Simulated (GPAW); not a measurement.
# MoSe2 (bilayer of trigonal-prismatic sheets, stacked parallel): G0W0 with GPAW, start to end

Aim: the G0W0 gap of MoSe2 (bilayer of trigonal-prismatic sheets, stacked parallel) on LDA, step by step.

Method: LDA and many-body steps on it, plane waves, in GPAW 26.7.0.

### Step 1. The starting structure

The cell holds 6 atoms: 2 Mo and 4 Se. Its edges and angles: a = 3.320 Å, b = 3.320 Å, c = 20.800 Å, α = 90.0°, β = 90.0°, γ = 120.0°. It derives from MoSe2. Vacuum lies along c.

The start is a generated structure, not a measured one.

### Step 2. Relaxation

This step: GPAW 26.7.0; DFT, LDA, plane waves, PAW.

Gaps follow bond lengths, so the structure is brought to rest first.

Input file run.py:

```python
import json
import numpy as np
from gpaw.mpi import world
from ase import Atoms
from ase.constraints import FixSymmetry
from ase.filters import FrechetCellFilter
from ase.optimize import BFGS
from gpaw import GPAW, PW, FermiDirac

atoms = Atoms(['Mo', 'Se', 'Se', 'Mo', 'Se', 'Se'],
    cell=[[3.3200000000, 0.0000000000, 0.0000000000],
      [-1.6600000000, 2.8752043406, 0.0000000000],
      [0.0000000000, 0.0000000000, 20.8000000000]],
    scaled_positions=[[0.3333333333, 0.6666666667, 0.3451923077],
      [0.6666666667, 0.3333333333, 0.4254807692],
      [0.6666666667, 0.3333333333, 0.2649038462],
      [0.3333333333, 0.6666666667, 0.6548076923],
      [0.6666666667, 0.3333333333, 0.7350961538],
      [0.6666666667, 0.3333333333, 0.5745192308]],
    pbc=(True, True, False))
atoms.set_constraint(FixSymmetry(atoms))
atoms.calc = GPAW(mode=PW(550),
    xc='LDA',
    kpts={'size': (9, 9, 1), 'gamma': True},
    occupations=FermiDirac(0.02),
    convergence={'density': 1e-5},
    txt='relax.txt')
steps = []
opt = BFGS(FrechetCellFilter(atoms, mask=[1, 1, 0, 0, 0, 1]), logfile='bfgs.log')
opt.attach(lambda: steps.append([atoms.get_potential_energy(), atoms.cell[:], atoms.positions.copy(), atoms.get_forces()]))
converged = opt.run(fmax=0.03, steps=50)
res = {'converged': bool(converged), 'steps': steps, 'cell': atoms.cell[:], 'frac': atoms.get_scaled_positions()}

if world.rank == 0:
    with open('result.json', 'w') as f:
        json.dump(res, f, default=lambda x: x.tolist())
```

On the command line:

```bash
$ mpirun -n 8 gpaw python run.py
```

Numbers of over 12 decimals in the logs are rounded to 6 here.

The log of the run:

```text
Step     Time          Energy          fmax
BFGS:    0       -45.595127        1.157148
BFGS:    1       -45.659734        0.856976
BFGS:    2       -45.747580        0.331607
[...]
BFGS:   12       -45.878376        0.120551
BFGS:   13       -45.879270        0.011108
```

The job ended after 3.1 min (8 MPI ranks of Arm Neoverse V1, shared host; peak memory 2.1 GiB; 22 min of CPU time).

Step by step:

```csv
step,energy less that of the first step (eV),largest force (eV/Å)
1,0.0000,1.1571
2,-0.0646,0.8570
3,-0.1525,0.3316
4,-0.1578,0.2983
5,-0.1944,0.3519
6,-0.2081,0.3763
7,-0.2153,0.2439
8,-0.2187,0.1301
9,-0.2243,0.2739
10,-0.2349,0.4242
11,-0.2539,0.5042
12,-0.2742,0.3673
13,-0.2832,0.1206
14,-0.2841,0.0111
```

The atoms that moved most (Å):

```
atom     dx     dy      dz  length
 Se2  0.000  0.000  -0.345   0.345
 Se6  0.000  0.000   0.345   0.345
 Mo1  0.000  0.000  -0.330   0.330
 Mo4  0.000  0.000   0.330   0.330
 Se5  0.000  0.000   0.315   0.315
 Se3  0.000  0.000  -0.315   0.315
```

The relaxed structure:

```xyz
6
Lattice="3.2425 0.0000 0.0000 -1.6212 2.8081 0.0000 0.0000 0.0000 20.8000" Properties=species:S:1:pos:R:3
Mo    0.0000    1.8721    6.8496
Se    1.6212    0.9360    8.5051
Se    1.6212    0.9360    5.1947
Mo    0.0000    1.8721   13.9504
Se    1.6212    0.9360   15.6053
Se    1.6212    0.9360   12.2949
```

### Step 3. Ground state

The ground-state density comes first.

Input file run.py:

```python
import json
import numpy as np
from gpaw.mpi import world
from ase import Atoms
from gpaw import GPAW, PW, FermiDirac

atoms = Atoms(['Mo', 'Se', 'Se', 'Mo', 'Se', 'Se'],
    cell=[[3.2424857689, 0.0000000000, 0.0000000000],
      [-1.6212428844, 2.8080750473, 0.0000000000],
      [0.0000000000, 0.0000000000, 20.8000000000]],
    scaled_positions=[[0.3333333333, 0.6666666667, 0.3293052988],
      [0.6666666667, 0.3333333333, 0.4089001320],
      [0.6666666667, 0.3333333333, 0.2497448716],
      [0.3333333333, 0.6666666667, 0.6706947012],
      [0.6666666667, 0.3333333333, 0.7502551284],
      [0.6666666667, 0.3333333333, 0.5910998680]],
    pbc=(True, True, False))
calc = GPAW(mode=PW(450),
    xc='LDA',
    kpts={'size': (12, 12, 1), 'gamma': True},
    occupations=FermiDirac(0.001),
    nbands=-9,
    convergence={'density': 1e-6, 'bands': -3},
    maxiter=100,
    txt='gs.txt')
atoms.calc = calc
res = {'energy': atoms.get_potential_energy(), 'forces': atoms.get_forces(), 'stress': atoms.get_stress()}
kpts = calc.get_ibz_k_points()
res['kpts'] = kpts
res['eigenvalues'] = [calc.get_eigenvalues(kpt=k) for k in range(len(kpts))]
res['n_electrons'] = calc.get_number_of_electrons()
calc.write('gs.gpw')

if world.rank == 0:
    with open('result.json', 'w') as f:
        json.dump(res, f, default=lambda x: x.tolist())
```

On the command line:

```bash
$ mpirun -n 8 gpaw python run.py
```

The log of the run:

```text
__  _  _
 | _ |_)|_||  |
 |__||  | ||/\| - 26.7.0

Input parameters:
  mode=PW(ecut=450.000000),
  convergence={'density': 1e-06, 'bands': -3},
  kpts=MonkhorstPack(size=(12, 12, 1), gamma=True),
  maxiter=100,
  nbands=-9,
  occupations=Occupations(name='fermi-dirac', width=0.001, fixmagmom=False),
  xc=XC(name='LDA')
  [... matrices ...]
Diagonalizing LCAO Hamiltonian
Converting LCAO to pw mode

           Se

        Mo

           Se

           Se

        Mo

           Se

Atoms  # Å, Bohr magnetons
|   | symbol |         x |        y |         z |    initial magnetic moments |
| 0 |     Mo | -0.000000 | 1.872050 |  6.849550 | ( 0.0000,  0.0000,  0.0000) |
| 1 |     Se |  1.621243 | 0.936025 |  8.505123 | ( 0.0000,  0.0000,  0.0000) |
| 2 |     Se |  1.621243 | 0.936025 |  5.194693 | ( 0.0000,  0.0000,  0.0000) |
| 3 |     Mo | -0.000000 | 1.872050 | 13.950450 | ( 0.0000,  0.0000,  0.0000) |
| 4 |     Se |  1.621243 | 0.936025 | 15.605307 | ( 0.0000,  0.0000,  0.0000) |
| 5 |     Se |  1.621243 | 0.936025 | 12.294877 | ( 0.0000,  0.0000,  0.0000) |

Unit cell  # Å
| periodic |         x |        y |         z |   lengths |     angles |
|      yes |  3.242486 | 0.000000 |  0.000000 |  3.242486 |  90.000000 |
|      yes | -1.621243 | 2.808075 |  0.000000 |  3.242486 |  90.000000 |
|       no |  0.000000 | 0.000000 | 20.800000 | 20.800000 | 120.000000 |

Number of symmetries: 12
Symmetry operations  # r_c * U_cc + t_c -> r_c
|    | kind |            matrix            |
|  0 |  σ   |  1, 1, 0,  0,-1, 0,  0, 0, 1 |
|  1 |  C2  |  1, 1, 0,  0,-1, 0,  0, 0,-1 |
|  2 |  E   |  1, 0, 0,  0, 1, 0,  0, 0, 1 |
|  3 |  σ   |  1, 0, 0,  0, 1, 0,  0, 0,-1 |
|  4 |  C3  |  0, 1, 0, -1,-1, 0,  0, 0, 1 |
|  5 |  S3  |  0, 1, 0, -1,-1, 0,  0, 0,-1 |
|  6 |  σ   |  0,-1, 0, -1, 0, 0,  0, 0, 1 |
|  7 |  C2  |  0,-1, 0, -1, 0, 0,  0, 0,-1 |
|  8 |  σ   | -1, 0, 0,  1, 1, 0,  0, 0, 1 |
|  9 |  C2  | -1, 0, 0,  1, 1, 0,  0, 0,-1 |
| 10 |  C3  | -1,-1, 0,  1, 0, 0,  0, 0, 1 |
| 11 |  S3  | -1,-1, 0,  1, 0, 0,  0, 0,-1 |

BZ-sampling:
  Number of BZ points: 144
  Number of IBZ points: 19

  Monkhorst-Pack size: [12, 12, 1]
  Monkhorst-Pack shift: [0.041667, 0.041667, 0.0]

K-points  # in reciprocal-cell coordinates
|     |                                coordinates |     weight |
|   0 | ( -0.00000000,  -0.00000000,   0.00000000) | 0.00694444 |
|   1 | (  0.08333333,  -0.00000000,   0.00000000) | 0.04166667 |
|   2 | (  0.16666667,  -0.08333333,   0.00000000) | 0.04166667 |
|   3 | (  0.16666667,  -0.00000000,   0.00000000) | 0.04166667 |
|   4 | (  0.25000000,  -0.08333333,   0.00000000) | 0.08333333 |
|   5 | (  0.25000000,  -0.00000000,   0.00000000) | 0.04166667 |
|   6 | (  0.33333333,  -0.16666667,   0.00000000) | 0.04166667 |
|   7 | (  0.33333333,  -0.08333333,   0.00000000) | 0.08333333 |
|   8 | (  0.33333333,  -0.00000000,   0.00000000) | 0.04166667 |
|   9 | (  0.33333333,   0.33333333,   0.00000000) | 0.01388889 |
| ... |                                            |            |
|  18 | (  0.50000000,   0.50000000,   0.00000000) | 0.02083333 |

Plane wave coefficients: 4151
Cutoff: 450.000000 eV

Spin-components: 1 (collinear spins)
Bands:           35
Projectors:      32
Spin-degeneracy: 2
Datatype:        complex128

  Storage: CPU
  Wave functions: 44_166_640 bytes (5_520_830 per core)
  Projectors: 32_809_504 bytes (4_101_188 per core)
  [... matrices ...]
Parallelization:
  kpt:    4
  domain: 2
  band:   1

Density:
  Valence electrons: 52.0
  Components: 1
  Grid points: [ 16  16 105]
  Charge: 0.0  # |e|

Potential:
  Grid points: [ 16  16 105]

species:
  Mo:
    name:    Molybdenum
    Z:       42.0
    valence: 14
    core:    28
    charge:  0.0  # [|e|]
    compensation charges:
      type: gauss
      rc: 0.38  # [Å]
      lmax: 2
    cutoffs:
      filter: 2.16  # [Å]
      core: 1.42  # [Å]
    projectors
    | kind |    occ | energy [eV] | rcut [Å] |
    |   4s |  2.000 |     -64.384 |    1.238 |
    |   5s |  1.000 |      -4.319 |    1.238 |
    |   4p |  6.000 |     -38.595 |    1.296 |
    |   5p |  0.000 |      -1.161 |    1.296 |
    |   4d |  5.000 |      -3.933 |    1.296 |
    |    d |        |      23.278 |    1.296 |

    Using partial waves for Mo as LCAO basis

  Se:
    name:    Selenium
    Z:       34.0
    valence: 6
    core:    28
    charge:  0.0  # [|e|]
    compensation charges:
      type: gauss
      rc: 0.27  # [Å]
      lmax: 2
    cutoffs:
      filter: 1.77  # [Å]
      core: 2.67  # [Å]
    projectors
    | kind |    occ | energy [eV] | rcut [Å] |
    |   4s |  2.000 |     -17.472 |    0.847 |
    |   4p |  4.000 |      -6.656 |    1.005 |
    |    s |        |       9.739 |    0.847 |
    |    p |        |      20.555 |    1.005 |
    |    d |        |       0.000 |    0.847 |

    Using partial waves for Se as LCAO basis

Reference energy: -484108.320637  # eV

eigensolver:
  PPCG
  Converge bands: -3
  niter=2

density mixing:
  MSR1-Mixer
  Pratt-step length: 0.05
  Maximum mixing coefficient: 0.75
  Old densities: 10
  SVD Regularization: 0.005
  Good broyden scale: 1.0
  Trust region scale: 1.0
  Backstep threshold: 4.0
  History deletion threshold: 6.0
  Fourier metric: weight=20.0, sigma=0.015

occupation numbers:
  Fermi-Dirac:
    width: 0.0010  # eV

poisson solver:
  ecut: 3600.000000  # eV

xc functional:
  name: None

Initialization done in: 2.599 s

convergence criteria:
- Maximum integral of absolute [dens]ity change: 1e-06 electrons / valence electron
- Maximum [total energy] change in last 3 cyles: 0.0005 eV / valence electron
- Maximum integral of absolute [eigenst]ate change: 4e-08 eV^2 / valence electron
maximum number of iterations: 100

SCF iterations
|iter     |     time |      energy | eigst |  dens |
|iter:   1|  |  -48.087154 | +0.57 |       |
|iter:   2|  |  -47.438237 | -1.13 | -1.04 |
|iter:   3|  |  -46.056744 | -1.05 | -1.11 |
|iter:   4|  |  -45.861104 | -1.50 | -1.44 |
|iter:   5|  |  -45.932580 | -1.60 | -1.87 |
|iter:   6|  |  -45.859703 | -1.42 | -1.87 |
|iter:   7|  |  -45.843251 | -2.66 | -2.12 |
|iter:   8|  |  -45.843288c| -4.35 | -3.12 |
|iter:   9|  |  -45.843293c| -5.36 | -3.56 |
|iter:  10|  |  -45.843294c| -6.12 | -4.24 |
|iter:  11|  |  -45.843294c| -6.76 | -4.80 |
|iter:  12|  |  -45.843294c| -7.37 | -5.30 |
|iter:  13|  |  -45.843294c| -7.62c| -5.66 |
|iter:  14|  |  -45.843294c| -7.98c| -6.36c|

Converged in 14 steps
SCF loop duration: 10.071 s (0.719 s/step)
Energy contributions relative to reference atoms: (reference = -484108.320637)
  [... matrices ...]
Energy contributions:
  Kinetic:          21.450913
  Coulomb:         -28.864613
  Zero:             -0.631498
  External:          0.000000
  Xc:              -37.798096
  Entropy:          -0.000000
  Spinorbit:         0.000000
  ----------------------------
  Free energy:     -45.843294
  Extrapolated:    -45.843294

dipole moment: (3.152818, -1.820223, 0.000317)  # |e|*Ang

Fermi level: 4.213
Eigenvalues  # (at kpt = [-0.000, -0.000, 0.000])
| band index |      eig [eV] | occ [0-2] |
|          0 |       -57.776 |     2.000 |
|        ... |               |           |
|         18 |         0.700 |     2.000 |
|         19 |         1.215 |     2.000 |
|         20 |         1.750 |     2.000 |
|         21 |         1.750 |     2.000 |
|         22 |         1.756 |     2.000 |
|         23 |         1.756 |     2.000 |
|         24 |         2.324 |     2.000 |
|         25 |         2.763 |     2.000 |
|         26 |         5.908 |     0.000 |
[...]
|         33 |         6.218 |     0.000 |
|         34 |         7.667 |     0.000 |

Gap: 1.442 eV
Transition (v -> c):
  (s=0, k=9, n=25, [0.33, 0.33, 0.00]) -> (s=0, k=6, n=26, [0.33, -0.17, 0.00])
Direct/indirect transitions are different
Direct gap: 1.600 eV
Transition at: (s=0, k=9, n=25, [0.33, 0.33, 0.00])
vacuum-level: 8.429  # V

Forces  # eV/Ang
|        x |        y |        z |
|  0.00000 |  0.00000 | -0.01076 |  # Mo   0
|  0.00000 |  0.00000 | -0.00003 |  # Se   1
|  0.00000 | -0.00000 |  0.00773 |  # Se   2
|  0.00000 |  0.00000 |  0.01076 |  # Mo   3
| -0.00000 |  0.00000 | -0.00773 |  # Se   4
|  0.00000 |  0.00000 |  0.00003 |  # Se   5

Force computation time: 0.111  # s

Stress tensor  # eV/Ang^3
|         x |         y |        z |
|  0.000907 | -0.000000 | 0.000000 |
| -0.000000 |  0.000907 | 0.000000 |
|  0.000000 |  0.000000 | 0.001146 |

Stress computation time: 0.597  # s

# Writing to gs.gpw (mode='')
  [... matrices ...]
```

Elapsed: 16 s, on 8 MPI ranks; peak memory 1.4 GiB; 1.7 min of CPU time.

This step gave:

| Quantity | Value |
| --- | --- |
| total energy | -45.84 eV |
| gap | 1.442 eV |
| k of the valence top | 0.3333, 0.3333, 0 |
| k of the conduction bottom | 0.3333, -0.1667, 0 |
| least direct gap | 1.600 eV |

The gap is indirect, with the least direct gap 0.16 eV higher.

### Step 4. Bands along the symmetry lines

The cheap functional maps the bands first; the places of the edges decide which points the dearer methods must see.

Input file run.py:

```python
import json
import numpy as np
from gpaw.mpi import world
from gpaw import GPAW

path = [[0.000000, 0.000000, 0.000000],
    [0.062500, 0.000000, 0.000000],
    [0.125000, 0.000000, 0.000000],
    [0.187500, 0.000000, 0.000000],
    [0.250000, 0.000000, 0.000000],
    [0.312500, 0.000000, 0.000000],
    [0.375000, 0.000000, 0.000000],
    [0.437500, 0.000000, 0.000000],
    [0.500000, 0.000000, 0.000000],
    [0.479167, 0.041667, 0.000000],
    [0.458333, 0.083333, 0.000000],
    [0.437500, 0.125000, 0.000000],
    [0.416667, 0.166667, 0.000000],
    [0.395833, 0.208333, 0.000000],
    [0.375000, 0.250000, 0.000000],
    [0.354167, 0.291667, 0.000000],
    [0.333333, 0.333333, 0.000000],
    [0.291667, 0.291667, 0.000000],
    [0.250000, 0.250000, 0.000000],
    [0.208333, 0.208333, 0.000000],
    [0.166667, 0.166667, 0.000000],
    [0.125000, 0.125000, 0.000000],
    [0.083333, 0.083333, 0.000000],
    [0.041667, 0.041667, 0.000000],
    [0.000000, 0.000000, 0.000000]]
calc = GPAW('gs.gpw').fixed_density(kpts=path,
    symmetry='off',
    nbands=36,
    convergence={'bands': 32},
    txt='bands.txt')
res = {}
kpts = calc.get_ibz_k_points()
res['kpts'] = kpts
res['eigenvalues'] = [calc.get_eigenvalues(kpt=k) for k in range(len(kpts))]
res['n_electrons'] = calc.get_number_of_electrons()

if world.rank == 0:
    with open('result.json', 'w') as f:
        json.dump(res, f, default=lambda x: x.tolist())
```

On the command line:

```bash
$ mpirun -n 8 gpaw python run.py
```

The log of the run:

```text
Diagonalizing LCAO Hamiltonian
Converting LCAO to pw mode
convergence criteria:
- Maximum integral of absolute [eigenst]ate change: 4e-08 eV^2 / valence electron
maximum number of iterations: 100

SCF iterations
|iter     |     time |      energy | eigst |  dens |
|iter:   1|  |             | +0.41 |       |
|iter:   2|  |             | -1.00 |       |
|iter:   3|  |             | -2.00 |       |
[...]
|iter:   9|  |             | -6.40 |       |
|iter:  10|  |             | -7.06 |       |
|iter:  11|  |             | -7.58c|       |
SCF steps: 11
  __  _  _
 | _ |_)|_||  |
 |__||  | ||/\| - 26.7.0

Input parameters:
  mode=PW(ecut=450.000000),
  convergence={'bands': 32},
  gpts=array([ 16,  16, 105]),
  kpts=KPoints(kpts=array([[0.      , 0.      , 0.      ],
         [0.0625  , 0.      , 0.      ],
         [0.125   , 0.      , 0.      ],
         [0.1875  , 0.      , 0.      ],
[...]
[0.479167, 0.041667, 0.      ],
         [0.458333, 0.083333, 0.      ],
[...]
[0.416667, 0.166667, 0.      ],
[...]
[0.25    , 0.25    , 0.      ],
[...]
[0.125   , 0.125   , 0.      ],
         [0.083333, 0.083333, 0.      ],
         [0.041667, 0.041667, 0.      ],
         [0.      , 0.      , 0.      ]])),
  maxiter=100,
  nbands=36,
  occupations=Occupations(name='fermi-dirac', width=0.001, fixmagmom=False),
  parallel={},
  symmetry=Symmetry(point_group=False, time_reversal=False),
  xc=XC(name='LDA')
  [... matrices ...]
timing:  # [seconds]
  Total: 0.045  # ━━━━━━━━━━━━━━━━━━━━━━━━━━━━━━━━━━━━━━━━━━━━━━━━━━━━━━━━━━━
```

The job ended after 25 s (8 MPI ranks; peak memory 1.5 GiB; 2.1 min of CPU time).

This step gave:

* gap: 1.442 eV
* k of the valence top: 0.3333, 0.3333, 0
* k of the conduction bottom: 0.1667, 0.1667, 0
* least direct gap: 1.600 eV

The gap is 1.442 eV, as in the run before at this level.

Electronic bands along the path, in eV, zero at the top of the highest filled band:

```
  point  band 23  band 24  band 25  band 26  band 27  band 28  band 29  band 30
      Γ    -1.12    -1.12    -0.55    -0.11     3.03     3.03     3.07     3.07
halfway    -1.37    -1.20    -0.92    -0.78     1.66     2.00     2.38     2.42
      M    -0.83    -0.64    -0.59    -0.55     2.05     2.06     2.37     2.49
halfway    -2.10    -1.80    -0.30    -0.22     1.94     2.00     2.67     2.84
      K    -2.33    -2.01    -0.04     0.00     1.60     1.61     2.42     2.68
halfway    -1.15    -0.86    -0.78    -0.69     1.44     1.75     2.25     2.33
      Γ    -1.12    -1.12    -0.55    -0.11     3.03     3.03     3.07     3.07
```

### Step 5. Empty states on the mesh, 12×12×1 mesh, 317 bands

The sums over transitions need many empty states on a uniform mesh; this step solves for them.

Input file run.py:

```python
import json
import numpy as np
from gpaw.mpi import world
from gpaw import GPAW

calc = GPAW('gs.gpw').fixed_density(kpts={'size': (12, 12, 1), 'gamma': True},
    parallel={'domain': 1, 'band': 1},
    txt='nscf.txt')
calc.diagonalize_full_hamiltonian(nbands=317)
calc.write('full.gpw', mode='all')
res = {}
kpts = calc.get_ibz_k_points()
res['kpts'] = kpts
res['eigenvalues'] = [calc.get_eigenvalues(kpt=k) for k in range(len(kpts))]
res['n_electrons'] = calc.get_number_of_electrons()

if world.rank == 0:
    with open('result.json', 'w') as f:
        json.dump(res, f, default=lambda x: x.tolist())
```

On the command line:

```bash
$ mpirun -n 8 gpaw python run.py
```

The log of the run:

```text
Diagonalizing LCAO Hamiltonian
Converting LCAO to pw mode
convergence criteria:
- Maximum integral of absolute [eigenst]ate change: 4e-08 eV^2 / valence electron
maximum number of iterations: 100

SCF iterations
|iter     |     time |      energy | eigst |  dens |
|iter:   1|  |             | +0.43 |       |
|iter:   2|  |             | -1.04 |       |
|iter:   3|  |             | -1.97 |       |
[...]
|iter:  10|  |             | -6.54 |       |
|iter:  11|  |             | -7.08 |       |
|iter:  12|  |             | -7.47c|       |
SCF steps: 12
  __  _  _
 | _ |_)|_||  |
 |__||  | ||/\| - 26.7.0

Input parameters:
  mode=PW(ecut=450.000000),
  convergence={'density': 1e-06, 'bands': -3},
  gpts=array([ 16,  16, 105]),
  kpts=MonkhorstPack(size=(12, 12, 1), gamma=True),
  maxiter=100,
  nbands=35,
  occupations=Occupations(name='fermi-dirac', width=0.001, fixmagmom=False),
  parallel={'domain': 1, 'band': 1},
  xc=XC(name='LDA')
Matrix size: 4151x4151
# Writing to full.gpw (mode='all')
  [... matrices ...]

timing:  # [seconds]
  Total: 278.459  # ━━━━━━━━━━━━━━━━━━━━━━━━━━━━━━━━━━━━━━━━━━━━━━━━━━━━━━━━━
```

It took 4.9 min on 8 MPI ranks; peak memory 12 GiB.

This step gave:

```yaml
gap: 1.442 eV
k_of_the_valence_top: 0.3333, 0.3333, 0
k_of_the_conduction_bottom: 0.3333, -0.1667, 0
least_direct_gap: 1.600 eV
k_points_computed: 19
lowest_point_of_the_top_converged_band_above_the_valence_top: 70.9051 eV
```

On this mesh the gap is 1.442 eV.

(Continued in part 2 of 2.)

[Paths, hosts, dates, memory and timing lines, banners, echoed tables and standing remarks are left out of the program output.]

[Logs are printed without paths, hosts, clocks, repeated set-up lines and the standing remarks that a program may print on its own settings, such as how far it seeks lower states.]

[Runs of the session that timed out or met a known fault of the program may be left out.]

[Hosts, paths, dates, database ids (printed as entryN), source tags and the programs' standing remarks are cut or masked in the printed files.]
